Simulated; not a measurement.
**What other settings do to the phonons of NbTlSe3 (model cell, started as cubic perovskite with Nb in the octahedra)**

Which inputs matter for the phonons of NbTlSe3 (model cell, started as cubic perovskite with Nb in the octahedra), and which break the run?

Method: DFT PBEsol, scalar-relativistic, plane waves, PAW; PAW set soft_1.

This is a report of a sequence of runs, with most program output left out.

The structure was built from a prototype and need not be the compound's stable phase.

## (1) The starting structure

It takes space group Pm-3m (No. 221, cubic). The conventional cell has a = 5.037 Å, b = 5.037 Å, c = 5.037 Å, α = 90.00°, β = 90.00°, γ = 90.00°. Tl has 12 Se at 3.56 Å nearest. Nearest to Nb lie 6 Se at 2.52 Å. Nearest to Se lie 2 Nb at 2.52 Å. Farther neighbours and most contacts between anions are not listed.

Coordinates:

```cif
data_structure
_symmetry_space_group_name_H-M 'P 1'
_symmetry_Int_Tables_number 1
_cell_length_a 5.0371
_cell_length_b 5.0371
_cell_length_c 5.0371
_cell_angle_alpha 90.000
_cell_angle_beta 90.000
_cell_angle_gamma 90.000
_cell_volume 127.80
loop_
_atom_site_label
_atom_site_type_symbol
_atom_site_fract_x
_atom_site_fract_y
_atom_site_fract_z
_atom_site_occupancy
Tl1 Tl 0.00000 0.00000 0.00000 1
Nb2 Nb 0.50000 0.50000 0.50000 1
Se3 Se 0.50000 0.50000 0.00000 1
Se4 Se 0.50000 0.00000 0.50000 1
Se5 Se 0.00000 0.50000 0.50000 1
```

## (2) Modes at Γ

The cell comes from relaxations at this level that are not shown. The zone centre comes first: it holds the modes that light can see, as far as symmetry allows. No field response is asked, since the mesh shows no gap.

input.yaml

```yaml
crystal:
  lattice:
    - [5.0370892205, 0.0, 0.0]
    - [0.0, 5.0370892205, 0.0]
    - [0.0, 0.0, 5.0370892205]
  atoms:
    - { symbol: Tl, position: [0.0, 0.0, 0.0] }
    - { symbol: Nb, position: [0.5, 0.5, 0.5] }
    - { symbol: Se, position: [0.5, 0.5, 0.0] }
    - { symbol: Se, position: [0.5, 0.0, 0.5] }
    - { symbol: Se, position: [0.0, 0.5, 0.5] }
kpoints:
  mp_grid: { grid: [8, 8, 8] }
hamiltonian:
  xc: pbesol
  pseudopotentials: { kind: paw, paw: { folder: soft_1 }, xc_functional: pbe }
scf:
  occupations: { method: methfessel_paxton, width: 0.2 }
output:
  eigenvalues: true
phonons:
  method: dfpt
```

Launch:

```
> dft run input.yaml --threads 4 --pin off --max-ram 16384MiB --backend cpu --events-out ev --progress --plain --runs-dir out
```

It took 1.7 min on 4 threads of Arm Neoverse V1, shared host; peak memory 2.3 GiB.

Numbers from this step:

- volume per atom: 25.56 Å³
- gap on the k-mesh: 0 eV
- sum-rule residual before enforcement: 6.98e-5 eV/Å²
- point group: m-3m
- highest optical mode at the zone centre (no LO-TO term): 225.7 cm⁻¹
- lowest optical zone-centre mode: 12.93 cm⁻¹

Patterns of degenerate modes are one choice out of their space. The modes at Γ (shares of kinetic energy by element, %):

| mode | frequency (cm⁻¹) | symmetry | Tl % | Nb % | Se % |
| --- | --- | --- | --- | --- | --- |
| 1 | 0.0 | acoustic | 38 | 17 | 44 |
| 2 | 0.0 | acoustic | 38 | 17 | 44 |
| 3 | 0.0 | acoustic | 38 | 17 | 44 |
| 4 | 12.9 | T1u | 62 | 10 | 29 |
| 5 | 12.9 | T1u | 62 | 10 | 29 |
| 6 | 12.9 | T1u | 62 | 10 | 29 |
| 7 | 60.3 | T2u | 0 | 0 | 100 |
| 8 | 60.3 | T2u | 0 | 0 | 100 |
| 9 | 60.3 | T2u | 0 | 0 | 100 |
| 10 | 63.7 | T1u | 0 | 54 | 46 |
| 11 | 63.7 | T1u | 0 | 54 | 46 |
| 12 | 63.7 | T1u | 0 | 54 | 46 |
| 13 | 225.7 | T1u | 0 | 19 | 81 |
| 14 | 225.7 | T1u | 0 | 19 | 81 |
| 15 | 225.7 | T1u | 0 | 19 | 81 |

Displacements in mode 4 (12.9 cm⁻¹), the largest set to 1:
```
Tl1  0.18  1.00 -0.43
Nb2 -0.11 -0.59  0.26
Se3 -0.12 -0.64  0.27
Se4 -0.12 -0.62  0.28
Se5 -0.12 -0.64  0.28
```

Displacements in mode 8 (60.3 cm⁻¹), the largest set to 1:
```
Tl1  0.00  0.00  0.00
Nb2  0.00  0.00  0.00
Se3  0.00  0.00  0.00
Se4  0.00  0.00 -1.00
Se5  0.00  0.00  1.00
```

Before it was imposed, the acoustic sum rule was missed by 7.0e-5 eV/Å². Small misses are needed for a sound result but don't prove that mesh and cutoff are converged. The lowest optical mode is real, 12.9 cm⁻¹.

## (3) Phonons on a q mesh

Stability and thermal properties need the whole zone. Linear response on a 2×2×2 q mesh gives force constants as far as a supercell of that size would.

input.yaml, as its differences from that of step 2:

```diff
@@ -22 +22,8 @@
   method: dfpt
+  qmesh: [2, 2, 2]
+  temperatures: { t_max: 1000, t_step: 50 }
+  qpath:
+    path:
+      - [[0.0, 0.0, 0.0], [0.0, 0.5, 0.0], [0.5, 0.5, 0.0], [0.0, 0.0, 0.0], [0.5, 0.5, 0.5], [0.0, 0.5, 0.0]]
+      - [[0.5, 0.5, 0.5], [0.5, 0.5, 0.0]]
+    npoints: 10
```

Run time: 8.1 min. Hardware: 4 threads; peak memory 2 GiB.

Numbers from this step:

| Quantity | Value |
| --- | --- |
| sum-rule residual before enforcement | 7.54e-5 eV/Å² |
| lowest frequency on the path | -131.0 cm⁻¹ |
| highest frequency on the path or at a solved wavevector | 284.2 cm⁻¹ |
| lowest mode on the q mesh (acoustic modes at Γ apart) | -131.0 cm⁻¹ |

Frequencies (cm⁻¹) solved at each irreducible wavevector; negative means imaginary. Frequencies by wavevector, by row:

| q in reciprocal lattice units | star | mode 1 | mode 2 | mode 3 | mode 4 | mode 13 | mode 14 | mode 15 |
| --- | --- | --- | --- | --- | --- | --- | --- | --- |
| 0 0 0 | 1 | 0 | 0 | 0 | 12.9 | 225.7 | 225.7 | 225.7 |
| 0 0 -0.5 | 3 | -10.4 | -10.4 | 13.4 | 13.4 | 221.7 | 221.7 | 245.1 |
| 0 -0.5 -0.5 | 3 | -57 | -42.4 | 8.1 | 8.1 | 183.3 | 215.7 | 264.9 |
| -0.5 -0.5 -0.5 | 1 | -131 | -131 | -55 | -55 | 182.2 | 182.2 | 283.2 |

Symmetry leaves 4 wavevectors to solve. The lowest mode among them, the acoustic zeros apart, lies at q = (-0.5, -0.5, -0.5) and is imaginary, 131.0i cm⁻¹, so the energy falls along it.

## (4) Test: SCF threshold 1e-05 eV

The change under test: SCF threshold 1e-05 eV. Left out, the threshold of a response run is 1e-10 eV or tighter, since second derivatives need a tighter ground state than energies do; the typed value is looser. Against the base run the input also has a cap on SCF iterations.

input.yaml, as its differences from that of step 3:

```diff
@@ -18,2 +18,4 @@
   occupations: { method: methfessel_paxton, width: 0.2 }
+  max_iter: 90
+  convergence: { dr2_threshold: 1.0e-05 }
 output:
```

Elapsed: 2.2 min, on 4 threads; peak memory 1.9 GiB.

The run was cut off at the time limit after its SCF cycle had converged; no result of it is taken.

The program's message: “Warning:”

The fault put into the input: an SCF threshold too loose for phonons.

## (5) Test: a typed displacement of 0.01 Å

The change under test: a typed displacement of 0.01 Å. A short step drowns in force noise and a long one picks up anharmonic terms. Against the base run the input also has finite displacements, to which this key belongs, in place of linear response, in the unit cell.

input.yaml, the sections that differ from step 4:

```yaml
scf:
  occupations: { method: methfessel_paxton, width: 0.2 }
phonons:
  method: fd
  supercell: [1, 1, 1]
  amplitude: 0.01
# crystal, kpoints, hamiltonian, output: as in step 4
```

Wall time 40 s (4 threads); peak memory 0.92 GiB.

Numbers from this step:

```
sum-rule residual before enforcement : 0.002546 eV/Å²
lowest optical zone-centre mode      : 12.96 cm⁻¹
```

Patterns of degenerate modes are one choice out of their space. Modes at Γ, with each element's share of the kinetic energy:

| mode | frequency (cm⁻¹) | symmetry | Tl % | Nb % | Se % |
| --- | --- | --- | --- | --- | --- |
| 1 | 0.0 | acoustic | 38 | 17 | 44 |
| 2 | 0.0 | acoustic | 38 | 17 | 44 |
| 3 | 0.0 | acoustic | 38 | 17 | 44 |
| 4 | 13.0 | T1u | 62 | 10 | 29 |
| 5 | 13.0 | T1u | 62 | 10 | 29 |
| 6 | 13.0 | T1u | 62 | 10 | 29 |
| 7 | 60.2 | T2u | 0 | 0 | 100 |
| 8 | 60.2 | T2u | 0 | 0 | 100 |
| 9 | 60.2 | T2u | 0 | 0 | 100 |
| 10 | 63.6 | T1u | 0 | 54 | 46 |
| 11 | 63.6 | T1u | 0 | 54 | 46 |
| 12 | 63.6 | T1u | 0 | 54 | 46 |
| 13 | 225.7 | T1u | 0 | 19 | 81 |
| 14 | 225.7 | T1u | 0 | 19 | 81 |
| 15 | 225.7 | T1u | 0 | 19 | 81 |

With finite displacements and a typed displacement of 0.01 Å in place of linear response, the modes at Γ move by up to 0.1 cm⁻¹.

## (6) Outcome

- highest optical mode at the zone centre (no LO-TO term), base: 226 cm⁻¹
- lowest optical zone-centre mode, base: 12.9 cm⁻¹
- highest optical mode at the zone centre (no LO-TO term), a typed displacement of 0.01 Å: 226 cm⁻¹
- lowest optical zone-centre mode, a typed displacement of 0.01 Å: 13.0 cm⁻¹

What this shows: With SCF threshold 1e-05 eV the run was stopped at its time limit after 133 s, which says nothing on the setting. With finite displacements and a typed displacement of 0.01 Å in place of linear response, the modes at Γ move by up to 0.1 cm⁻¹. The base run itself has imaginary modes: it ran to its end, but the structure is not a minimum. With no gap, or one that is small against the smearing, the frequencies hang on the k mesh and the smearing, most of all near Kohn anomalies. An optical mode within 15 cm⁻¹ of zero is at the mercy of small errors in the force constants, and even its sign is uncertain. Spin-orbit coupling is left out, which can matter for the heavy elements here. The PAW files were made for PBE and serve the other functionals too. The starting cell was built on a prototype and not taken from a measurement, so the phase need not exist. These are harmonic frequencies at zero temperature: anharmonic shifts, linewidths and thermal expansion are left out.

[Logs are printed without paths, hosts, clocks, repeated set-up lines and the standing remarks that a program may print on its own settings, such as how far it seeks lower states.]

[Hosts, paths, dates, database ids (printed as entryN), source tags and the programs' standing remarks are cut or masked in the printed files.]
